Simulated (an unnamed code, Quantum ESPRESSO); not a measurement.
# The work function of Ca(111), 5 layers, one monolayer of H on top sites, level by level, part 3 of 6

How much energy does it take to lift an electron out of Ca(111), 5 layers, one monolayer of H on top sites, and how far do the settings matter?

Quantum ESPRESSO 7.5; plane-wave DFT, PBE, GBRV ultrasoft pseudopotentials; geometry and cross-check by the unnamed code with PAW datasets.

So far. Step 4 (Electrostatic potential): The vacuum is flat to 1.7 meV/Å, so its level is well defined. Inside the slab the curve depends on the local part of the pseudopotentials; only the vacuum level has a meaning of its own. Step 5 (Macroscopic average): Where the running mean is not flat inside, average.x's window, rounded to the grid, doesn't match the spacings there.

## 6. Valence density

plot_num = 0 writes the valence density.

The input, rho.in:

```
&inputpp
  prefix = 'scf'
  outdir = './out'
  filplot = 'rho.dat'
  plot_num = 0
/
```

Started as:

```sh
$ OMP_NUM_THREADS=1 mpirun -n 2 pp.x -in rho.in > rho.out
```

What it wrote:

```text
[banner, memory and clock lines left out]
Program POST-PROC v.7.5 starts

          URL

     ./out/scf.save/

     IMPORTANT: XC functional enforced from input :
     Exchange-correlation= PBE
                           (   1   4   3   4   0   0   0)
     Any further DFT definition will be discarded
     Please, verify this is what you really want

     negative rho (up, down):  8.318E-05 0.000E+00

     Adding external electric field

     Computed dipole along edir(3) :
        Dipole               -0.5719 Ry au,         -1.4536 Debye
        Dipole field         -0.0025 Ry au,

        Potential amp.        0.2866 Ry
        Total length         57.8464 bohr

     Calling punch_plot, plot_num =   0
     Writing data to file  rho.dat
     Message from routine chdens:
     namelist plot not found or invalid, exiting
```

Numbers from this step:

| Item | Value |
| --- | --- |
| electrons by integration | 51.00 e |

Mean over planes. Valence density, planar mean against z:

```
z (Å)  valence density, planar mean (e/Å³)
    3                               2.5e-5
    4                               1.8e-4
    5                              0.00125
    6                              0.00727
    7                               0.0310
    8                                0.513
    9                                0.173
   10                               0.0505
   11                                0.315
   12                                0.357
   13                               0.0511
   14                                0.150
   15                                0.532
   16                               0.0558
   17                               0.0916
   18                                0.576
   19                               0.0632
   20                               0.0671
   21                                0.568
   22                               0.0802
   23                               0.0990
   24                               0.0127
   25                               6.9e-4
   26                               3.5e-5
```

Valence density in the ca plane at fractional y = 0.000, with atoms of Ca and H within 0.2 Å of it. It is the smooth field of the valence electrons, not physical close to the nuclei.

Values in e/Å³, 6 rows by 16 columns, each cell a mean:
```
0.1 0.1 0.1 0.1 0.0 0.1 1.4 2.9 0.4 0.4 0.0 0.0 0.0 0.0 0.0 0.0
0.1 0.1 0.1 0.1 0.1 0.1 0.1 0.2 0.1 0.1 0.0 0.0 0.0 0.0 0.0 0.0
0.1 0.1 0.1 0.1 0.1 0.1 0.1 0.0 0.0 0.0 0.0 0.0 0.0 0.0 0.0 0.0
0.1 0.1 0.1 0.1 0.1 0.1 0.1 0.0 0.0 0.0 0.0 0.0 0.0 0.0 0.0 0.0
0.1 0.1 0.1 0.1 0.1 0.1 0.3 0.7 0.1 0.1 0.0 0.0 0.0 0.0 0.0 0.0
0.1 0.1 0.1 0.1 0.0 0.1 2.0 3.4 0.5 0.6 0.0 0.0 0.0 0.0 0.0 0.0
```
Columns run along c (16.0 Å, from fractional 0.44 to 0.94 of the cell), rows up along a (3.9 Å). Atoms in or near the plane, at fractional coordinates: Ca at (0.66, 0.00), H at (0.72, 0.00).

The density integrates to 51.000 electrons, as the 51 of the input ask.

## 7. Projected density of states

projwfc.x splits the states by atom and orbital; the spilling says how much the atomic basis misses.

The input, pdos.in:

```
&projwfc
  prefix = 'scf'
  outdir = './out'
  filpdos = 'pdos'
  Emin = -8.044
  Emax = 3.955
  DeltaE = 0.1
  ngauss = 0
  degauss = 0.01
/
```

Started as:

```sh
$ OMP_NUM_THREADS=1 mpirun -n 2 projwfc.x -in pdos.in > pdos.out
```

What it wrote:

```text
[banner, memory and clock lines left out]
Program PROJWFC v.7.5 starts

          URL

     ./out/scf.save/

     IMPORTANT: XC functional enforced from input :
     Exchange-correlation= PBE
                           (   1   4   3   4   0   0   0)
     Any further DFT definition will be discarded
     Please, verify this is what you really want

     negative rho (up, down):  8.318E-05 0.000E+00

     Adding external electric field

     Computed dipole along edir(3) :
        Dipole               -0.5719 Ry au,         -1.4536 Debye
        Dipole field         -0.0025 Ry au,

        Potential amp.        0.2866 Ry
        Total length         57.8464 bohr

     Gaussian broadening (read from input): ngauss,degauss=   0    0.010000

     Calling projwave ....

  Problem Sizes
  natomwfc =           51
  nbnd     =           31
  nkstot   =           20
  npwx     =         6243
  nkb      =           92

     Atomic states used for projection
     (read from pseudopotential files):

     state #   1: atom   1 (Ca ), wfc  1 (l=0 m= 1)
     state #   2: atom   1 (Ca ), wfc  2 (l=1 m= 1)
     state #   3: atom   1 (Ca ), wfc  2 (l=1 m= 2)
     state #   4: atom   1 (Ca ), wfc  2 (l=1 m= 3)
     state #   5: atom   1 (Ca ), wfc  3 (l=0 m= 1)
     state #   6: atom   1 (Ca ), wfc  4 (l=2 m= 1)
     state #   7: atom   1 (Ca ), wfc  4 (l=2 m= 2)
     state #   8: atom   1 (Ca ), wfc  4 (l=2 m= 3)
     state #   9: atom   1 (Ca ), wfc  4 (l=2 m= 4)
     state #  10: atom   1 (Ca ), wfc  4 (l=2 m= 5)
     state #  11: atom   2 (Ca ), wfc  1 (l=0 m= 1)
     state #  12: atom   2 (Ca ), wfc  2 (l=1 m= 1)
     state #  13: atom   2 (Ca ), wfc  2 (l=1 m= 2)
     state #  14: atom   2 (Ca ), wfc  2 (l=1 m= 3)
     state #  15: atom   2 (Ca ), wfc  3 (l=0 m= 1)
     state #  16: atom   2 (Ca ), wfc  4 (l=2 m= 1)
     state #  17: atom   2 (Ca ), wfc  4 (l=2 m= 2)
     state #  18: atom   2 (Ca ), wfc  4 (l=2 m= 3)
     state #  19: atom   2 (Ca ), wfc  4 (l=2 m= 4)
     state #  20: atom   2 (Ca ), wfc  4 (l=2 m= 5)
     state #  21: atom   3 (Ca ), wfc  1 (l=0 m= 1)
     state #  22: atom   3 (Ca ), wfc  2 (l=1 m= 1)
     state #  23: atom   3 (Ca ), wfc  2 (l=1 m= 2)
     state #  24: atom   3 (Ca ), wfc  2 (l=1 m= 3)
     state #  25: atom   3 (Ca ), wfc  3 (l=0 m= 1)
     state #  26: atom   3 (Ca ), wfc  4 (l=2 m= 1)
     state #  27: atom   3 (Ca ), wfc  4 (l=2 m= 2)
     state #  28: atom   3 (Ca ), wfc  4 (l=2 m= 3)
     state #  29: atom   3 (Ca ), wfc  4 (l=2 m= 4)
     state #  30: atom   3 (Ca ), wfc  4 (l=2 m= 5)
     state #  31: atom   4 (Ca ), wfc  1 (l=0 m= 1)
     state #  32: atom   4 (Ca ), wfc  2 (l=1 m= 1)
     state #  33: atom   4 (Ca ), wfc  2 (l=1 m= 2)
     state #  34: atom   4 (Ca ), wfc  2 (l=1 m= 3)
     state #  35: atom   4 (Ca ), wfc  3 (l=0 m= 1)
     state #  36: atom   4 (Ca ), wfc  4 (l=2 m= 1)
     state #  37: atom   4 (Ca ), wfc  4 (l=2 m= 2)
     state #  38: atom   4 (Ca ), wfc  4 (l=2 m= 3)
     state #  39: atom   4 (Ca ), wfc  4 (l=2 m= 4)
     state #  40: atom   4 (Ca ), wfc  4 (l=2 m= 5)
     state #  41: atom   5 (Ca ), wfc  1 (l=0 m= 1)
     state #  42: atom   5 (Ca ), wfc  2 (l=1 m= 1)
     state #  43: atom   5 (Ca ), wfc  2 (l=1 m= 2)
     state #  44: atom   5 (Ca ), wfc  2 (l=1 m= 3)
     state #  45: atom   5 (Ca ), wfc  3 (l=0 m= 1)
     state #  46: atom   5 (Ca ), wfc  4 (l=2 m= 1)
     state #  47: atom   5 (Ca ), wfc  4 (l=2 m= 2)
     state #  48: atom   5 (Ca ), wfc  4 (l=2 m= 3)
     state #  49: atom   5 (Ca ), wfc  4 (l=2 m= 4)
     state #  50: atom   5 (Ca ), wfc  4 (l=2 m= 5)
     state #  51: atom   6 (H  ), wfc  1 (l=0 m= 1)

[... projections of each state ...]
Lowdin Charges:

     Atom #   1: total charge =   9.8026, s =  3.1719,
     Atom #   1: total charge =   9.8026, p =  5.9914, pz=  1.9974, px=  1.9970, py=  1.9970,
     Atom #   1: total charge =   9.8026, d =  0.6393, dz2=  0.0872, dxz=  0.1041, dyz=  0.1041, dx2-y2=  0.1720, dxy=  0.1720,
     Atom #   2: total charge =   9.8630, s =  3.0763,
     Atom #   2: total charge =   9.8630, p =  5.9896, pz=  1.9965, px=  1.9965, py=  1.9965,
     Atom #   2: total charge =   9.8630, d =  0.7971, dz2=  0.1399, dxz=  0.1756, dyz=  0.1756, dx2-y2=  0.1530, dxy=  0.1530,
     Atom #   3: total charge =   9.8470, s =  3.0642,
     Atom #   3: total charge =   9.8470, p =  5.9895, pz=  1.9964, px=  1.9965, py=  1.9965,
     Atom #   3: total charge =   9.8470, d =  0.7933, dz2=  0.1351, dxz=  0.1780, dyz=  0.1780, dx2-y2=  0.1511, dxy=  0.1511,
     Atom #   4: total charge =   9.8478, s =  3.0698,
     Atom #   4: total charge =   9.8478, p =  5.9892, pz=  1.9965, px=  1.9964, py=  1.9964,
     Atom #   4: total charge =   9.8478, d =  0.7888, dz2=  0.1378, dxz=  0.1758, dyz=  0.1758, dx2-y2=  0.1497, dxy=  0.1497,
     Atom #   5: total charge =   9.6148, s =  2.9306,
     Atom #   5: total charge =   9.6148, p =  5.9838, pz=  1.9920, px=  1.9959, py=  1.9959,
     Atom #   5: total charge =   9.6148, d =  0.7004, dz2=  0.3484, dxz=  0.1043, dyz=  0.1043, dx2-y2=  0.0716, dxy=  0.0716,
     Atom #   6: total charge =   1.2686, s =  1.2686,
     Atom #   6: total charge =   1.2686, p =  0.0000, pz=  0.0000, px=  0.0000, py=  0.0000,
     Atom #   6: total charge =   1.2686, d =  0.0000, dz2=  0.0000, dxz=  0.0000, dyz=  0.0000, dx2-y2=  0.0000, dxy=  0.0000,
     Spilling Parameter:   0.0148
```

Read from the output:

| Quantity | Value |
| --- | --- |
| spilling of the projection | 0.0148 |

Projected DOS an atom over height of the atomic layer and energy from the Fermi level. Columns are the atomic layers from the bottom up.

Ten even steps from '0' (0.00 states/eV) to '9' (1.78 states/eV), each cell a mean:
```
998951
766631
333335
333345
453443
223220
221120
222210
112110
110100
011100
000000
000000
000000
000000
000000
000000
000000
000000
000000
000000
000000
```
Columns: height of the atomic layer (Å) from 8.3 to 23.1 (not evenly spaced); rows upwards: energy from the Fermi level (eV) from -8.00 to 0.601.

The atomic orbitals miss 1.5 % of the occupied states; for empty states the projections can miss much more.

## 8. Ground state: open boundaries by the effective screening medium

Open boundaries by another road: assume_isolated = 'esm' with bc1, the slab centred on z = 0.

The input, esm.in:

```
&control
  prefix = 'esm'
  outdir = './out'
  pseudo_dir = './pseudo'
  calculation = 'scf'
  tprnfor = .true.
/
&system
  ibrav = 0
  nat = 6
  ntyp = 2
  ecutwfc = 40
  ecutrho = 200
  occupations = 'smearing'
  smearing = 'mv'
  degauss = 0.02
  assume_isolated = 'esm'
  esm_bc = 'bc1'
/
&electrons
  conv_thr = 1e-07
  mixing_beta = 0.4
  electron_maxstep = 120
  mixing_mode = 'local-TF'
/
ATOMIC_SPECIES
  Ca  40.0780  ca_pbe_v1.uspp.F.UPF
  H   1.0080  h_pbe_v1.4.uspp.F.UPF
CELL_PARAMETERS angstrom
  3.94565583902055 0.00000000000000 0.00000000000000
  1.97282791951028 3.41703819118220 0.00000000000000
  0.00000000000000 0.00000000000000 31.88645800830000
ATOMIC_POSITIONS crystal
  Ca  0.666666666667 0.666666666667 -0.231871687447
  Ca  0.000000000000 0.000000000000 -0.130837746847
  Ca  0.333333333333 0.333333333333 -0.029803806347
  Ca  0.666666666667 0.666666666667 0.069598926148
  Ca  0.000000000000 -0.000000000000 0.169797640613
  H   0.000000000000 -0.000000000000 0.231871687447
K_POINTS automatic
  6 6 1 0 0 0
```

Started as:

```sh
$ OMP_NUM_THREADS=1 mpirun -n 2 pw.x -nk 2 -in esm.in > esm.out
```

What it wrote:

```text
[banner, memory and clock lines left out]
Program PWSCF v.7.5 starts
[citation notice left out]

[...]
Message from routine setup:
[...]
bravais-lattice index     =            0
     lattice parameter (alat)  =       7.4562  a.u.
     unit-cell volume          =    2901.1616 (a.u.)^3
     number of atoms/cell      =            6
     number of atomic types    =            2
     number of electrons       =        51.00
     number of Kohn-Sham states=           31
     kinetic-energy cutoff     =      40.0000  Ry
     charge density cutoff     =     200.0000  Ry
     scf convergence threshold =      1.0E-07
     mixing beta               =       0.4000
     number of iterations used =            8  local-TF  mixing
     Exchange-correlation=  SLA  PW   PBX  PBC
                           (   1   4   3   4   0   0   0)

     Effective Screening Medium Method
     Boundary Conditions: Vacuum-Slab-Vacuum
     total charge in unit cell        =   0.0000
     grid points for fit at edges     =        4

[...]
PseudoPot. # 1 for Ca read from file:
     ./pseudo/ca_pbe_v1.uspp.F.UPF
     Pseudo is Ultrasoft + core correction, Zval = 10.0
     Generated by new atomic code, or converted to UPF format
     Using radial grid of  845 points,  6 beta functions with:
                l(1) =   0
                l(2) =   0
                l(3) =   1
                l(4) =   1
                l(5) =   2
                l(6) =   2
     Q(r) pseudized with  8 coefficients,  rinner =    1.500   1.500   1.500
                                                       1.500   1.500

     PseudoPot. # 2 for H  read from file:
     ./pseudo/h_pbe_v1.4.uspp.F.UPF
     Pseudo is Ultrasoft, Zval =  1.0
     Generated by new atomic code, or converted to UPF format
     Using radial grid of  615 points,  2 beta functions with:
                l(1) =   0
                l(2) =   0
     Q(r) pseudized with  8 coefficients,  rinner =    0.700

     atomic species   valence    mass     pseudopotential
     Ca               10.00    40.07800     Ca( 1.00)
     H                 1.00     1.00800     H ( 1.00)

      6 Sym. Ops. (no inversion) found

[...]
number of k points=     7  Marzari-Vanderbilt smearing, width (Ry)=  0.0200
[...]
Dense  grid:   138559 G-vectors     FFT dimensions: (  36,  36, 288)

     Smooth grid:    98673 G-vectors     FFT dimensions: (  30,  30, 243)

     Initial potential from superposition of free atoms

     starting charge      50.9727, renormalised to      51.0000

     negative rho (up, down):  4.450E-05 0.000E+00
     Starting wfcs are   51 randomized atomic wfcs

     Self-consistent Calculation

     iteration #  1     ecut=    40.00 Ry     beta= 0.40
     Davidson diagonalization with overlap
     ethr =  1.00E-02,  avg # of iterations =  1.0

     negative rho (up, down):  1.496E-03 0.000E+00

     total energy              =    -375.48050628 Ry
     estimated scf accuracy    <       0.93060351 Ry

     iteration #  2     ecut=    40.00 Ry     beta= 0.40
[...]
negative rho (up, down):  1.261E-02 0.000E+00

[...]
total energy              =    -375.48783132 Ry
     estimated scf accuracy    <       0.41806561 Ry

     iteration #  3     ecut=    40.00 Ry     beta= 0.40
[...]
negative rho (up, down):  1.476E-02 0.000E+00

[...]
total energy              =    -375.61425542 Ry
     estimated scf accuracy    <       0.07961517 Ry

     iteration #  4     ecut=    40.00 Ry     beta= 0.40
[...]
c_bands:  5 eigenvalues not converged
     c_bands:  2 eigenvalues not converged
     c_bands:  3 eigenvalues not converged
[...]
negative rho (up, down):  8.712E-03 0.000E+00

[...]
total energy              =    -375.65554241 Ry
     estimated scf accuracy    <       0.07919358 Ry

     iteration #  5     ecut=    40.00 Ry     beta= 0.40
[...]
c_bands:  1 eigenvalues not converged
     c_bands:  1 eigenvalues not converged
[...]
negative rho (up, down):  8.380E-03 0.000E+00

[...]
total energy              =    -375.65533992 Ry
     estimated scf accuracy    <       0.05165026 Ry

     iteration #  6     ecut=    40.00 Ry     beta= 0.40
[...]
negative rho (up, down):  8.001E-03 0.000E+00

[...]
total energy              =    -375.66122946 Ry
     estimated scf accuracy    <       0.04158933 Ry

[...]
iteration # 23     ecut=    40.00 Ry     beta= 0.40
[...]
negative rho (up, down):  3.182E-05 0.000E+00

[...]
total energy              =    -375.66748960 Ry
     estimated scf accuracy    <       0.00000190 Ry

     iteration # 24     ecut=    40.00 Ry     beta= 0.40
[...]
negative rho (up, down):  5.575E-05 0.000E+00

[...]
total energy              =    -375.66747436 Ry
     estimated scf accuracy    <       0.00000103 Ry

     iteration # 25     ecut=    40.00 Ry     beta= 0.40
[...]
negative rho (up, down):  5.643E-05 0.000E+00

[...]
total energy              =    -375.66747408 Ry
     estimated scf accuracy    <       0.00000028 Ry

     iteration # 26     ecut=    40.00 Ry     beta= 0.40
[...]
negative rho (up, down):  8.238E-05 0.000E+00

[...]
End of self-consistent calculation

          k = 0.0000 0.0000 0.0000 ( 12415 PWs)   bands (ev):

   -47.5086 -47.1129 -47.0970 -47.0781 -46.5259 -28.5395 -28.4067 -28.4067
   -28.1258 -28.0894 -28.0443 -28.0443 -28.0331 -28.0331 -28.0295 -28.0099
   -28.0099 -27.5767 -27.5767 -27.3546  -8.8801  -8.5148  -7.9049  -7.1607
    -6.4313  -5.6607  -4.9240  -4.3147  -3.7633  -3.2394  -2.9032

          k = 0.0000 0.1925 0.0000 ( 12467 PWs)   bands (ev):

   -47.5066 -47.1109 -47.0949 -47.0763 -46.5239 -28.5362 -28.4302 -28.4124
   -28.1188 -28.0891 -28.0680 -28.0586 -28.0502 -28.0392 -28.0313 -28.0277
   -28.0150 -27.6009 -27.5826 -27.3516  -8.4778  -8.1240  -7.5323  -6.8076
    -6.1061  -5.4764  -4.7942  -4.2122  -3.7662  -3.4096  -3.3268

[...]
the Fermi energy is    -4.9836 ev

!    total energy              =    -375.66746430 Ry
     estimated scf accuracy    <       0.00000004 Ry
     smearing contrib. (-TS)   =      -0.00394971 Ry
     internal energy E=F+TS    =    -375.66351459 Ry

     The total energy is F=E-TS. E is the sum of the following terms:
     one-electron contribution =    6695.26304532 Ry
     hartree contribution      =   -3364.15415574 Ry
     xc contribution           =     -59.51953609 Ry
     ewald contribution        =   -3647.25286808 Ry

     convergence has been achieved in  26 iterations

     negative rho (up, down):  8.238E-05 0.000E+00

     Forces acting on atoms (cartesian axes, Ry/au):

     atom    1 type  1   force =     0.00000000    0.00000000    0.00338824
     atom    2 type  1   force =     0.00000000    0.00000000   -0.00138368
     atom    3 type  1   force =     0.00000000    0.00000000   -0.00218458
     atom    4 type  1   force =     0.00000000    0.00000000    0.00018535
     atom    5 type  1   force =     0.00000000    0.00000000    0.00120779
     atom    6 type  2   force =     0.00000000    0.00000000   -0.00104446

     Total force =     0.004555     Total SCF correction =     0.000628
     SCF correction compared to forces is large: reduce conv_thr to get better values

[...]
```

Read from the output:

- Fermi energy: -4.984 eV
- vacuum line at the lower end of the cell, over the Fermi level: 2.945 eV
- vacuum line at the upper end of the cell, over the Fermi level: 7.023 eV

Electrostatic potential energy of an electron; zero at the Fermi level. Table of potential energy, planar mean by z:

| z (Å) | potential energy, planar mean (eV) |
| --- | --- |
| -15 | 2.94 |
| -14 | 2.94 |
| -13 | 2.94 |
| -12 | 2.94 |
| -11 | 2.91 |
| -10 | 2.72 |
| -9 | 1.55 |
| -8 | -4.62 |
| -7 | -7.56 |
| -6 | 1.41 |
| -5 | -1.43 |
| -4 | -10.5 |
| -3 | 0.778 |
| -2 | 0.240 |
| -1 | -11.4 |
| 0 | -0.447 |
| 1 | 0.988 |
| 2 | -10.1 |
| 3 | -1.98 |
| 4 | 1.57 |
| 5 | -7.41 |
| 6 | -4.61 |
| 7 | 3.99 |
| 8 | 6.36 |
| 9 | 6.99 |
| 10 | 7.02 |
| 11 | 7.02 |
| 12 | 7.02 |
| 13 | 7.02 |
| 14 | 7.02 |
| 15 | 7.02 |

The vacuum levels are read from the outermost 0.7 Å of the cell on either side.

The run needed 26 iterations to bring the estimated error under 1e-07 Ry; the largest force on any atom, held or free, is 0.09 eV/Å.

The upper level is 7.023 eV against 7.011 eV from the periodic run.

[end of part 3 of 6]

[Logs are printed without paths, hosts, clocks, repeated set-up lines and the standing remarks that a program may print on its own settings, such as how far it seeks lower states.]

[Hosts, paths, dates, database ids (printed as entryN), source tags and the programs' standing remarks are cut or masked in the printed files.]

[Maps of the electrostatic potential energy from the unnamed code leave out the sawtooth potential of an applied field or a dipole correction, so their vacuum need not be flat; planar profiles and work functions include it.]
